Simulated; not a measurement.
# Decaying states in the gap of K2CuMoBr3O3, part 3 of 3

A new crystal, K2CuMoBr3O3: structure, gap and complex bands. It is built by putting Br for F, Cu for Na in the K2NaMoO3F3 structure of space group Fmm2, with the volume rescaled by atomic radii. The parent structure comes from the Materials Project.

PBE DFT, plane waves, PAW files (the session's first sound run).

So far, gap on path (eV): step 3 (the bulk crystal and its band edges, PBE) 0.622; step 5 (r2SCAN, cutoff 500 eV) 0.698.

The structure was built from a prototype and need not be the compound's stable phase.

## 7. A repeat with changed settings

This step: PBE DFT, plane waves, PAW files; complex bands by layer matching along the plane's normal; changed: output.transmission.kpoints = null, output.transmission.kmesh = [1, 1], scf.max_iter = 80.

This run repeats an earlier one, its twin (the complex run, plane (010)), with three settings changed (output.transmission.kpoints, scf.max_iter, output.transmission.kmesh; files written aside). The setting was drawn as a possible misstep, on purpose. Where the input is shown as a difference, that is against the step before, not the twin.

The input, input.yaml:

```yaml
crystal:
  lattice:
    - [6.902091351, 0.0, 0.0]
    - [3.130563237, 6.151295704, 0.0]
    - [1.885764057, -3.075647852, 5.524714553]
  atoms:
    - { symbol: K, position: [0.2710909824, 0.2710909824, 0.5] }
    - { symbol: K, position: [0.7710909824, 0.7710909824, 0.5] }
    - { symbol: Cu, position: [0.5084656349, 0.5084656349, 0.0] }
    - { symbol: Mo, position: [0.0354259608, 0.0354259608, 0.0] }
    - { symbol: O, position: [0.2168507979, 0.7459041133, 0.0] }
    - { symbol: O, position: [0.1817419314, 0.1817419314, 0.0] }
    - { symbol: O, position: [0.7459041133, 0.2168507979, 0.0] }
    - { symbol: Br, position: [0.7784885445, 0.2563630737, 0.4778745292] }
    - { symbol: Br, position: [0.7345769788, 0.7345769788, 0.0] }
    - { symbol: Br, position: [0.2563630737, 0.7784885445, 0.5221254708] }
kpoints:
  mp_grid: { grid: [4, 4, 4] }
scf:
  occupations: { method: fixed }
  max_iter: 80
hamiltonian:
  xc: pbe
output:
  eigenvalues: true
  transmission: { leads: [[0, 0]], e_range: [-1.0, 1.62], de: 0.05, kmesh: [1, 1] }
```

Command:

```sh
dft run input.yaml --threads 2 --pin off --max-ram 4096MiB --backend cpu --events-out ev --progress --plain --runs-dir out
```

Numbers of over 12 decimals in the logs are rounded to 6 here.

Output:

```text
[...]
Crystal: 10 atoms, lattice volume = 234.562 Å³
Basis set: ecut = 420 eV, 4617 PW (Γ)
Bands: 55, of which v1, the nominal top of the filled ones, is band 45 counted from 1 (44 counted from 0)
Symmetry: 4 space group operations
[...]
k-points: 18 of 64 (time reversal used)
[...]
SCF iter   1: F=—  HF=-24714.816247 eV  |F-HF|=—  |Δ(HF+E_count)|=         —  Δρ=4.96e-3  dr2=6.72e-2  ethr=1.77e-3  ⟨swp⟩=5.0  Hψ=3574  notcnv=0  defer=141
[...]
SCF iter  10: F=-24714.802658 eV  HF=-24714.802658 eV  |F-HF|=2.01e-8  |Δ(HF+E_count)|=   1.07e-7  Δρ=4.23e-6  dr2=5.89e-8  ethr=1.11e-10  ⟨swp⟩=15.1  Hψ=4220  notcnv=0
SCF 1 converged in 10 iterations: F = -24714.802658 eV  dr2 = 5.89e-8
[...]
transmission: 9 of 9 steps passed
SCF converged after 10 iterations
Free energy (F): -24714.802658 eV
[...]
Internal energy: -24714.802658 eV  (E = F + TS)
E sigma→0 (E₀):  -24714.802658 eV
Fermi energy:    5.300105 eV
[...]
--- Band table (eV; the first three rows and the last of 18) ---
  k-point 0: bands = [... 41 lower, 4.0600, 4.0962, 4.6586, 5.1963, 5.9350, 6.4392, 7.6836, 7.8547, ... 6 higher]
  k-point 1: bands = [... 41 lower, 4.1761, 4.4430, 4.6552, 5.3001, 5.9629, 6.5262, 7.0279, 8.2563, ... 6 higher]
  k-point 2: bands = [... 41 lower, 4.1667, 4.3454, 4.6492, 5.2355, 6.0492, 6.6190, 6.6830, 8.4052, ... 6 higher]
  k-point 17: bands = [... 41 lower, 4.2076, 4.3323, 4.7423, 4.8429, 5.9598, 6.6138, 6.9634, 8.4071, ... 6 higher]
--- Transmission ---
  basis      : 375 plane waves across, 9 finite elements along
  points     : 1, standing for a mesh of 1 x 1
[...]
channels       : 0.000000e0 a spin
[...]
slowest decay  : 0.1805 /Å at (0.0000, 0.0000)
```

Wall time 72 s (2 threads of Arm Neoverse V2, shared host); peak memory 1.4 GiB.

This number moved little. The least decay constant is 0.180 Å⁻¹ against 0.180 Å⁻¹ in the twin: no change within 1 %, at 0.55 times the CPU time.

## 8. A check of the settings

This step: LDA DFT, plane waves, PAW files; complex bands by layer matching along the plane's normal; changed: hamiltonian.xc = "lda", scf.mixing.preconditioner = "local_kerker".

This run repeats an earlier one, its twin (the complex run, plane (010)), with two settings changed (hamiltonian.xc, scf.mixing.preconditioner; files written aside). It is meant to test how much rests on the functional and whether the numerical route changes the result or only the time. Where the input is shown as a difference, that is against the step before, not the twin.

Edit input.yaml of step 7 so:

```diff
@@ -20,7 +20,11 @@
   occupations: { method: fixed }
-  max_iter: 80
+  mixing: { preconditioner: local_kerker }
 hamiltonian:
-  xc: pbe
+  xc: lda
 output:
   eigenvalues: true
-  transmission: { leads: [[0, 0]], e_range: [-1.0, 1.62], de: 0.05, kmesh: [1, 1] }
+  transmission:
+    leads: [[0, 0]]
+    kpoints: [[0.0, 0.0], [0.4896, 0.4896]]
+    e_range: [-1.0, 1.62]
+    de: 0.05
```

Output:

```text
[...]
Crystal: 10 atoms, lattice volume = 234.562 Å³
Basis set: ecut = 420 eV, 4617 PW (Γ)
Bands: 55, of which v1, the nominal top of the filled ones, is band 45 counted from 1 (44 counted from 0)
Symmetry: 4 space group operations
[...]
k-points: 18 of 64 (time reversal used)
[...]
SCF iter   1: F=—  HF=-24143.952308 eV  |F-HF|=—  |Δ(HF+E_count)|=         —  Δρ=1.21e-2  dr2=2.55e-1  ethr=1.77e-3  ⟨swp⟩=5.1  Hψ=3680  notcnv=0  defer=135
[...]
SCF iter  12: F=-24143.892871 eV  HF=-24143.892871 eV  |F-HF|=5.39e-8  |Δ(HF+E_count)|=   1.56e-8  Δρ=5.47e-6  dr2=5.35e-8  ethr=1.11e-10  ⟨swp⟩=1.0  Hψ=1984  notcnv=0
SCF 1 converged in 12 iterations: F = -24143.892871 eV  dr2 = 5.35e-8
[...]
transmission: 9 of 18 steps passed
transmission: 18 of 18 steps passed
SCF converged after 12 iterations
Free energy (F): -24143.892871 eV
[...]
Internal energy: -24143.892871 eV  (E = F + TS)
E sigma→0 (E₀):  -24143.892871 eV
Fermi energy:    4.877805 eV
[...]
--- Band table (eV; the first three rows and the last of 18) ---
  k-point 0: bands = [... 41 lower, 3.6065, 3.6542, 4.2188, 4.7758, 5.5331, 6.0326, 7.0561, 7.4565, ... 6 higher]
  k-point 1: bands = [... 41 lower, 3.7937, 4.0173, 4.2153, 4.8778, 5.5601, 6.1270, 6.6198, 7.6336, ... 6 higher]
  k-point 2: bands = [... 41 lower, 3.7123, 3.9655, 4.2080, 4.8128, 5.6535, 6.2275, 6.2650, 7.9934, ... 6 higher]
  k-point 17: bands = [... 41 lower, 3.7588, 3.9490, 4.3116, 4.3895, 5.5549, 6.2215, 6.5599, 7.9988, ... 6 higher]
--- Transmission ---
  basis      : 375 plane waves across, 9 finite elements along
  points     : 2, as listed
[...]
channels       : 0.000000e0 a spin
[...]
slowest decay  : 0.1797 /Å at (0.0000, 0.0000)
```

Elapsed: 2.2 min, on 2 threads; peak memory 1.4 GiB; 3.8 min of CPU time.

This step gave:

```yaml
free_energy: -24143.8929 eV
fermi_energy: 4.878 eV
gap_on_the_k_mesh: 0.6421 eV
level_to_which_the_leads_are_filled: 0.3211 eV from the Fermi level
decay_constant_at_the_filling_level_zone_centre: 0.1797 Å⁻¹
decay_constant_at_the_filling_level_slowest_listed_point: 0.1797 Å⁻¹
```

K parallel (0, 0); values up to 1.5 1/Å, a degenerate pair printed once or twice; energies at which all values exceed this have no row. Im kz of the slowest decaying states against energy, zero at the highest filled level on the SCF mesh:

```
energy (eV)  decay 1 (Å⁻¹)  decay 2 (Å⁻¹)  decay 3 (Å⁻¹)  decay 4 (Å⁻¹)
      -1.00          0.350          0.457          0.499          0.659
      -0.85         0.0343          0.163          0.361          0.498
      -0.75          0.109          0.247          0.365          0.514
      -0.60          0.164          0.366          0.492          0.495
      -0.50          0.194          0.362          0.485          0.552
      -0.35          0.242          0.343          0.492          0.553
      -0.20          0.260          0.269          0.299          0.556
      -0.10          0.132          0.350          0.558          0.611
       0.00          0.374          0.559          0.625          0.745
       0.05          0.101           0.38          0.559          0.631
       0.15          0.150          0.385          0.560          0.642
       0.30          0.180          0.379          0.559          0.654
       0.45          0.194          0.356          0.562          0.621
       0.55          0.200          0.319          0.522          0.589
       0.70          0.221          0.303          0.469          0.581
       0.80          0.145          0.273          0.295          0.427
       0.95          0.228          0.293          0.342          0.453
       1.10          0.190          0.214          0.294          0.530
       1.20          0.203          0.290          0.542          0.552
       1.35         0.0257          0.167          0.277          0.520
       1.45          0.232          0.266          0.290          0.507
       1.60          0.243          0.334          0.390          0.490
```

K parallel (0.4896, 0.4896); values up to 1.5 1/Å, a degenerate pair printed once or twice; energies at which all values exceed this have no row. Im kz of the slowest decaying states against energy, zero at the highest filled level on the SCF mesh:

```
energy (eV)  decay 1 (Å⁻¹)  decay 2 (Å⁻¹)  decay 3 (Å⁻¹)  decay 4 (Å⁻¹)
     -1.000          0.383          0.535          0.574          0.631
     -0.800         0.0922          0.237          0.370          0.556
     -0.600         0.0334          0.237          0.319          0.604
     -0.400         0.0479          0.456          0.535          0.561
     -0.200          0.141          0.573          0.607          0.632
      0.000          0.170          0.569          0.578          0.717
      0.200          0.184          0.512          0.579          0.742
      0.400          0.183          0.450          0.574          0.754
      0.600          0.118          0.370          0.560          0.690
      0.800          0.203          0.225          0.456          0.496
      1.000          0.208          0.311          0.363          0.482
      1.200          0.200          0.347          0.490          0.595
      1.400          0.182          0.199          0.365          0.490
      1.600          0.137          0.363          0.371          0.482
```

The least decay constant is 0.180 Å⁻¹ against 0.180 Å⁻¹ in the twin: no change within 1 %.

## 9. What came out

```json
{
  "band gap": "0.622 eV",
  "least decay constant at mid-gap, normal to (010)": "0.180 Å⁻¹",
  "least decay constant, r2SCAN": "0.192 Å⁻¹"
}
```

What this shows: With PBE, the slowest decay at the wavevectors tried is κ = 0.180 Å⁻¹, normal to (010). Through such a film the transmission near mid-gap falls as exp(−2κd), a factor of ten every 6.4 Å. A free electron under a barrier of half the gap would need a mass of 0.40 mₑ to decay at this rate. With r2SCAN the gap goes from 0.622 to 0.698 eV and the decay constant, over the first 2 listed wavevectors (which shift with the band edges), from 0.180 to 0.192 Å⁻¹. The compound is made up by substitution; its stability against other phases and against distortions of the cell's symmetry was not tested. A semilocal functional narrows gaps, so real decay constants are likely larger.

[Logs are printed without paths, hosts, clocks, repeated set-up lines and the standing remarks that a program may print on its own settings, such as how far it seeks lower states.]

[Hosts, paths, dates, database ids (printed as entryN), source tags and the programs' standing remarks are cut or masked in the printed files.]

[New means built here by substitution; the compound itself may be known and measured.]
